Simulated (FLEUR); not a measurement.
**Collinear magnetic orders of FeBiO3 with FLEUR**

A self-consistent run ends on one state, which hangs on the start. Several orders of FeBiO3 are started in FLEUR and their energies compared.

Calculated with FLEUR MaX-R8.1; PBE with U = 4.5 eV on Fe d; all-electron FLAPW, Dirac cores, scalar-relativistic bands.

**1. Starting point**

Symmetry: R3c, No. 161, trigonal system. Conventional cell: a = 5.588 Å, b = 5.588 Å, c = 13.867 Å, α = 90.00°, β = 90.00°, γ = 120.00°. Nearest to Fe lie 6 O at 1.94 to 2.12 Å. Nearest to Bi lie 6 O at 2.31 to 2.52 Å. Nearest to O lie 2 Fe at 1.94 to 2.12 Å and 2 Bi at 2.31 to 2.52 Å. Farther neighbours and most contacts between anions are not listed.

Structure file:

```xyz
10
Lattice="2.7938 1.6130 4.6223 -2.7938 1.6130 4.6223 0.0000 -3.2260 4.6223" Properties=species:S:1:pos:R:3 pbc="T T T"
Fe    0.0000    0.0000    3.0674
Fe    0.0000    0.0000   10.0009
Bi    0.0000    0.0000    0.0000
Bi    0.0000    0.0000    6.9335
O    -0.3520   -1.5549    8.6109
O     1.5226    0.4726    8.6109
O    -1.1706    1.0823    8.6109
O     1.1706   -2.1437    6.2998
O    -2.4418    0.0581    6.2998
O     1.2712    2.0856    6.2998
```

**2. Start 1: ferro ++**

The parallel start comes first: it shows whether parallel moments hold. The U counters the self-interaction that shrinks the moments of a localised shell.

inpgen writes inp.xml from crystal.txt; cutoffs, mixing, functional, smearing and local orbitals are then set in the file. The k list default-1 (kpts.xml, not shown) is a Γ-centred 8×8×8 mesh; where the ranks do not divide the number of points, some are split in two of half the weight.

Input file inp.xml:

```
<?xml version="1.0" encoding="UTF-8" standalone="no"?>
<fleurInput fleurInputVersion="0.39">
   <comment>
      FeBiO3
   </comment>
   <calculationSetup>
      <cutoffs Kmax="4.4" Gmax="13.2" GmaxXC="13.2" numbands="0"/>
      <scfLoop itmax="120" minDistance="0.0001" maxIterBroyd="15" imix="Anderson" alpha="0.05" precondParam="0.0" spinf="2.0" sdNocoIR="T"/>
      <coreElectrons ctail="T" frcor="F" kcrel="0" coretail_lmax="0"/>
      <xcFunctional name="pbe" relativisticCorrections="F"/>
      <magnetism jspins="2"/>
      <soc l_soc="F" theta="0.0" phi="0.0" spav="F"/>
      <expertModes spex="0" secvar="F"/>
      <geometryOptimization l_f="F" forcealpha="1.0" forcemix="BFGS" epsdisp="0.00001" epsforce="0.00001"/>
      <ldaU l_linMix="F" mixParam="0.05" spinf="1.0"/>
   </calculationSetup>
   <cell>
      <bzIntegration valenceElectrons="98.0" mode="hist" fermiSmearingEnergy="0.00183747">
         <kPointListSelection listName="default-1"/>
         <xi:include xmlns:xi="http://www.w3.org/2001/XInclude" href="kpts.xml"> </xi:include>
      </bzIntegration>
      <xi:include xmlns:xi="http://www.w3.org/2001/XInclude" href="sym.xml"> </xi:include>
      <bulkLattice scale="1.0">
         <bravaisMatrix>
            <row-1>    5.2795168469074802     3.0481304728061547     8.7349440565275120</row-1>
            <row-2>   -5.2795168469074802     3.0481304728061547     8.7349440565275120</row-2>
            <row-3>    0.0000000000000000    -6.0962609454800285     8.7349440565842045</row-3>
         </bravaisMatrix>
      </bulkLattice>
   </cell>
   <atomSpecies>
      <species name="Iron (Fe) 4.001" element="Fe" atomicNumber="26">
         <mtSphere radius="2.28" gridPoints="753" logIncrement="0.016"/>
         <atomicCutoffs lmax="8" lnonsphr="6"/>
         <electronConfig flipSpins="F">
            <coreConfig>(1s1/2) (2s1/2) (2p1/2) (2p3/2)</coreConfig>
            <valenceConfig>(3s1/2) (3p1/2) (3p3/2) (4s1/2) (3d3/2) (3d5/2)</valenceConfig>
            <stateOccupation state="(3d3/2)" spinUp="2.0" spinDown="0.4"/>
            <stateOccupation state="(3d5/2)" spinUp="3.0" spinDown="0.6"/>
         </electronConfig>
         <energyParameters s="4" p="4" d="3" f="4"/>
         <ldaU l="2" U="4.5" J="0.0" l_amf="F"/>
         <lo type="SCLO" l="0" n="3" eDeriv="0"/>
         <lo type="SCLO" l="1" n="3" eDeriv="0"/>
      </species>
      <species name="Bismuth (Bi)" element="Bi" atomicNumber="83">
         <mtSphere radius="2.8" gridPoints="925" logIncrement="0.015"/>
         <atomicCutoffs lmax="10" lnonsphr="8"/>
         <electronConfig flipSpins="F">
            <coreConfig>(1s1/2) (2s1/2) (2p1/2) (2p3/2) (3s1/2) (3p1/2) (3p3/2) (4s1/2) (3d3/2) (3d5/2) (4p1/2) (4p3/2) (5s1/2) (4d3/2) (4d5/2) (5p1/2) (5p3/2) (4f5/2) (4f7/2)</coreConfig>
            <valenceConfig>(6s1/2) (5d3/2) (5d5/2) (6p1/2) (6p3/2)</valenceConfig>
            <stateOccupation state="(6p1/2)" spinUp="0.500000" spinDown="0.500000"/>
            <stateOccupation state="(6p3/2)" spinUp="1.000000" spinDown="1.000000"/>
         </electronConfig>
         <energyParameters s="6" p="6" d="6" f="5"/>
         <lo type="SCLO" l="2" n="5" eDeriv="0"/>
      </species>
      <species name="Oxygen (O)" element="O" atomicNumber="8">
         <mtSphere radius="1.29" gridPoints="427" logIncrement="0.024"/>
         <atomicCutoffs lmax="6" lnonsphr="4"/>
         <electronConfig flipSpins="F">
            <coreConfig>(1s1/2)</coreConfig>
            <valenceConfig>(2s1/2) (2p1/2) (2p3/2)</valenceConfig>
            <stateOccupation state="(2p1/2)" spinUp="0.666667" spinDown="0.666667"/>
            <stateOccupation state="(2p3/2)" spinUp="1.333333" spinDown="1.333333"/>
         </electronConfig>
         <energyParameters s="2" p="2" d="3" f="4"/>
      </species>
   </atomSpecies>
   <atomGroups>
      <atomGroup species="Iron (Fe) 4.001">
         <relPos label="                   1">.2212000000 .2212000000 .2212000000</relPos>
         <relPos label="                   2">-.2788000000 -.2788000000 -.2788000000</relPos>
         <force calculate="T" relaxXYZ="TTT"/>
      </atomGroup>
      <atomGroup species="Bismuth (Bi)">
         <relPos label="                   3">.0000000000 .0000000000 .0000000000</relPos>
         <relPos label="                   4">1.000/2.000 1.000/2.000 1.000/2.000</relPos>
         <force calculate="T" relaxXYZ="TTT"/>
      </atomGroup>
      <atomGroup species="Oxygen (O)">
         <relPos label="                   5">.3973000000 -.4767000000 -.0577000000</relPos>
         <relPos label="                   6">-.0577000000 .3973000000 -.4767000000</relPos>
         <relPos label="                   7">-.4767000000 -.0577000000 .3973000000</relPos>
         <relPos label="                   8">.4423000000 .0233000000 -.1027000000</relPos>
         <relPos label="                   9">.0233000000 -.1027000000 .4423000000</relPos>
         <relPos label="                  10">-.1027000000 .4423000000 .0233000000</relPos>
         <force calculate="T" relaxXYZ="TTT"/>
      </atomGroup>
   </atomGroups>
   <output dos="F" band="F" slice="F">
      <bandDOS minEnergy="-.5*Htr" maxEnergy="0.5*Htr" sigma="0.015" storeEVData="T"/>
      <plotting iplot="0" polar="F">
         <plot TwoD="T" vec1="  1.0  0.0  0.0" vec2="  0.0  1.0  0.0" vec3="  0.0  0.0  1.0" zero="  0.0  0.0  0.0" file="plot"/>
      </plotting>
      <moessbauerParams electricFieldGradient="F" isomerShift="F" coreHyperfine="F" valenceHyperfine="F"/>
   </output>
</fleurInput>
```

Input file crystal.txt:

```
FeBiO3
&input film=F cartesian=F /
2.79380000000  1.61300118209  4.62233333329
-2.79380000000  1.61300118209  4.62233333329
0.00000000000  -3.22600236411  4.62233333332
1.8897261246
1.0 1.0 1.0

10
26 0.22120000000  0.22120000000  0.22120000000 : 4.001
26 0.72120000000  0.72120000000  0.72120000000 : 4.001
83 0.00000000000  0.00000000000  0.00000000000
83 0.50000000000  0.50000000000  0.50000000000
8 0.39730000000  0.52330000000  0.94230000000
8 0.94230000000  0.39730000000  0.52330000000
8 0.52330000000  0.94230000000  0.39730000000
8 0.44230000000  0.02330000000  0.89730000000
8 0.02330000000  0.89730000000  0.44230000000
8 0.89730000000  0.44230000000  0.02330000000

&kpt div1=8 div2=8 div3=8 gamma=T /
```

Command:

```console
> OMP_NUM_THREADS=1 inpgen -f crystal.txt > inpgen.log  # inp.xml is then edited as shown
> OMP_NUM_THREADS=1 mpirun -n 4 fleur_MPI > fleur.log
```

Log:

```text
Welcome to FLEUR        (www.flapw.de)
      MaX-Release 8.1          (www.max-centre.eu)

 ========== k-point set info ==========
 Selected k-point list: default-1
 k-point list type: mesh
 0 x 0 x 0
 Number of k points: 68

 ------------Calculation Setup---------------------------
 Number of MPI-tasks      :            4
 Number of PE/node        :            4
 Number of OMP-threads    :            1
 k-points in parallel     :            4
 pe's per k-point         :            1
 No of k-point loops      :           17
 Eigenvalue solver        :       lapack
 Number of basis functions:         1345
 Approximate size of matrices (H+S) per k-point:         0.054 GB
 --------------------------------------------------------
 no density matrix found ... skipping LDA+U
 Reset of history
 Iteration:     1   Distance:      27.43668167 me/bohr^3
 Iteration:     2   Distance:      23.79375934 me/bohr^3
 Iteration:     3   Distance:      19.95962753 me/bohr^3
 Iteration:     4   Distance:       9.38362417 me/bohr^3
 Iteration:     5   Distance:       9.44306250 me/bohr^3
 Iteration:     6   Distance:       4.84836995 me/bohr^3
 Iteration:     7   Distance:       2.44553552 me/bohr^3
 Iteration:     8   Distance:       1.08895482 me/bohr^3
 Iteration:     9   Distance:       1.30014737 me/bohr^3
 Iteration:    10   Distance:       0.45782823 me/bohr^3
 Iteration:    11   Distance:       0.23844476 me/bohr^3
 Iteration:    12   Distance:       0.09168711 me/bohr^3
 Iteration:    13   Distance:       0.03631952 me/bohr^3
 Iteration:    14   Distance:       0.02877513 me/bohr^3
 Iteration:    15   Distance:       0.00776000 me/bohr^3
 Iteration:    16   Distance:       0.00245215 me/bohr^3
 Iteration:    17   Distance:       0.00209840 me/bohr^3
 Iteration:    18   Distance:       0.00112802 me/bohr^3
 Iteration:    19   Distance:       0.00049027 me/bohr^3
 Iteration:    20   Distance:       0.00024973 me/bohr^3
 Iteration:    21   Distance:       0.00007492 me/bohr^3

 ********************************************************************
 Run finished successfully
 Stop message:
   all done
 ********************************************************************

--- out.xml (last complete iteration) ---
<iteration numberForCurrentRun="   21" overallNumber="   21">
         [... left out ...]
         <bandgap value="1.4754364835" units="eV"/>
         <sumValenceSingleParticleEnergies value="-20.3139564889" units="Htr"/>
         <FermiEnergy value="0.5059464629" units="Htr"/>
         <valenceDensity>
            <mtCharges spin="1">
               <mtCharge atomType="1" total="9.3790782" s="1.1701521" p="3.2184179" d="4.9283348" f="0.0450364"/>
               <mtCharge atomType="2" total="6.5412489" s="0.8654665" p="0.5180365" d="5.0661844" f="0.0641643"/>
               <mtCharge atomType="3" total="2.1076722" s="0.6475348" p="1.4581408" d="0.0017665" f="0.0001920"/>
            </mtCharges>
            <mtCharges spin="2">
               <mtCharge atomType="1" total="5.0940677" s="1.1431872" p="3.1829344" d="0.7094068" f="0.0423216"/>
               <mtCharge atomType="2" total="6.5169486" s="0.8628740" p="0.5031232" d="5.0650067" f="0.0613610"/>
               <mtCharge atomType="3" total="1.9464728" s="0.6345011" p="1.3109014" d="0.0009549" f="0.0000969"/>
            </mtCharges>
            <spinDependentCharge spin="1" total="54.0000000" interstitial="9.5133126" mtSpheres="44.4866874"/>
            <spinDependentCharge spin="2" total="44.0000000" interstitial="9.0991306" mtSpheres="34.9008694"/>
            <totalCharge value="98.0000000000"/>
         </valenceDensity>
         [... left out ...]
         <allElectronCharges>
            <spinDependentCharge spin="1" total="138.0000000" interstitial="9.5139853" mtSpheres="128.4860147"/>
            <spinDependentCharge spin="2" total="128.0000000" interstitial="9.0998026" mtSpheres="118.9001974"/>
            <totalCharge value="265.9999999651"/>
         </allElectronCharges>
         <magneticMomentsInMTSpheres units="muBohr">
            <globalMagMoment atomType="1" vec="0.00000   0.00000   4.28501"/>
            <localMagMoment atomType="1" vec="0.00000   0.00000   4.28501"/>
            <globalMagMoment atomType="2" vec="0.00000   0.00000   0.02430"/>
            <localMagMoment atomType="2" vec="0.00000   0.00000   0.02430"/>
            <globalMagMoment atomType="3" vec="0.00000   0.00000   0.16120"/>
            <localMagMoment atomType="3" vec="0.00000   0.00000   0.16120"/>
         </magneticMomentsInMTSpheres>
         <moessbauerParams unitsHFF="kG" unitsIS="e/bohr^3" unitsEFG="Htr/bohr^2">
         </moessbauerParams>
         <totalEnergy value="   -46159.9969301999" units="Htr">
            <sumOfEigenvalues value="   -28379.9411394711">
               <coreElectrons value="-28359.6271829823"/>
               <valenceElectrons value="-20.3139564889"/>
            </sumOfEigenvalues>
            <densityCoulombPotentialIntegral value="-80648.7321081397"/>
            <densityEffectivePotentialIntegral value="-81903.8231082083"/>
            <chargeDenXCDenIntegral value="-960.6903906902"/>
            <FockExchangeEnergyValence value="0.0000000000"/>
            <FockExchangeEnergyCore value="0.0000000000"/>
            <atomTypeDependentContributions atomType="1">
               <electronNucleiInteractionDifferentMTs value="3033.6921081555"/>
               <MadelungTerm value="-29.4434455873"/>
            </atomTypeDependentContributions>
            <atomTypeDependentContributions atomType="2">
               <electronNucleiInteractionDifferentMTs value="54683.5175187847"/>
               <MadelungTerm value="-99.6195610788"/>
            </atomTypeDependentContributions>
            <atomTypeDependentContributions atomType="3">
               <electronNucleiInteractionDifferentMTs value="509.7872740896"/>
               <MadelungTerm value="-43.5872360715"/>
            </atomTypeDependentContributions>
            <dftUCorrection value="-0.8246895905"/>
            <tkbTimesEntropy value="0.0000000000"/>
            <freeEnergy value="-46159.9969301999"/>
            <extrapolationTo0K value="-46159.9969301999"/>
         </totalEnergy>
         <ldaUDensityMatrix>
            <densityMatrixFor spin="1" atomType="1" uIndex="1" l="2" U="4.50000000" J="0.00000000">
               (+0.98508,+0.00000) (+0.00000,+0.00000) (+0.00000,+0.00000) (-0.01147,+0.01550) (+0.00000,+0.00000)
               (+0.00000,+0.00000) (+0.99443,+0.00000) (+0.00000,+0.00000) (+0.00000,+0.00000) (+0.01151,-0.01514)
               (+0.00000,+0.00000) (+0.00000,+0.00000) (+0.96945,+0.00000) (+0.00000,+0.00000) (+0.00000,+0.00000)
               (-0.01147,-0.01550) (+0.00000,+0.00000) (+0.00000,+0.00000) (+0.99484,+0.00000) (+0.00000,+0.00000)
               (+0.00000,+0.00000) (+0.01151,+0.01514) (+0.00000,+0.00000) (+0.00000,+0.00000) (+0.98453,+0.00000)
            </densityMatrixFor>
            <densityMatrixFor spin="2" atomType="1" uIndex="1" l="2" U="4.50000000" J="0.00000000">
               (+0.14140,+0.00000) (+0.00000,+0.00000) (+0.00000,+0.00000) (-0.03193,+0.06485) (+0.00000,+0.00000)
               (+0.00000,+0.00000) (+0.17138,+0.00000) (+0.00000,+0.00000) (+0.00000,+0.00000) (+0.03260,-0.06369)
               (+0.00000,+0.00000) (+0.00000,+0.00000) (+0.07977,+0.00000) (+0.00000,+0.00000) (+0.00000,+0.00000)
               (-0.03193,-0.06485) (+0.00000,+0.00000) (+0.00000,+0.00000) (+0.17674,+0.00000) (+0.00000,+0.00000)
               (+0.00000,+0.00000) (+0.03260,+0.06369) (+0.00000,+0.00000) (+0.00000,+0.00000) (+0.14012,+0.00000)
            </densityMatrixFor>
         </ldaUDensityMatrix>
         <ldaUDensityMatrixConvergence>
            <distance spin="1" distance="0.000000"/>
            <distance spin="2" distance="0.000003"/>
         </ldaUDensityMatrixConvergence>
         <densityConvergence units="me/bohr^3">
            <chargeDensity spin="1" distance="0.0000449386"/>
            <chargeDensity spin="2" distance="0.0000441242"/>
            <overallChargeDensity distance="0.0000749176"/>
            <spinDensity distance="0.0000481686"/>
         </densityConvergence>
      </iteration>
```

Run time: 12 min. Hardware: 4 MPI ranks of Intel Xeon 6975P-C (Granite Rapids), shared host; peak memory 0.91 GiB; 48 min of CPU time.

Spin moment in the muffin-tin sphere by atom:

```tsv
atom	spin moment in the muffin-tin sphere (μB)
Fe1	4.29
Fe2	4.29
Bi3	0.02
Bi4	0.02
O5	0.16
O6	0.16
O7	0.16
O8	0.16
O9	0.16
O10	0.16
```

Numbers from this step:

```yaml
free_energy: -1256077.5056 eV
program_s_band_gap_on_this_mesh_in_a_metal_only_a_level_spacing: 1.475 eV
magnetization: 10 μB
final_state: ferromagnetic
```

After 21 cycles the largest moment stands at 4.29 μB.

(Continued in part 2 of 3.)

[Logs and program files are shortened in this print: banners, set-up blocks, solver, clock and traceback lines can be left out without a mark of their own.]

[Logs are printed without paths, hosts, clocks, repeated set-up lines and the standing remarks that a program may print on its own settings, such as how far it seeks lower states.]

[Hosts, paths, dates, database ids (printed as entryN), source tags and the programs' standing remarks are cut or masked in the printed files.]

[Where a cell is said to come from a database of computed structures, the database is the Materials Project.]
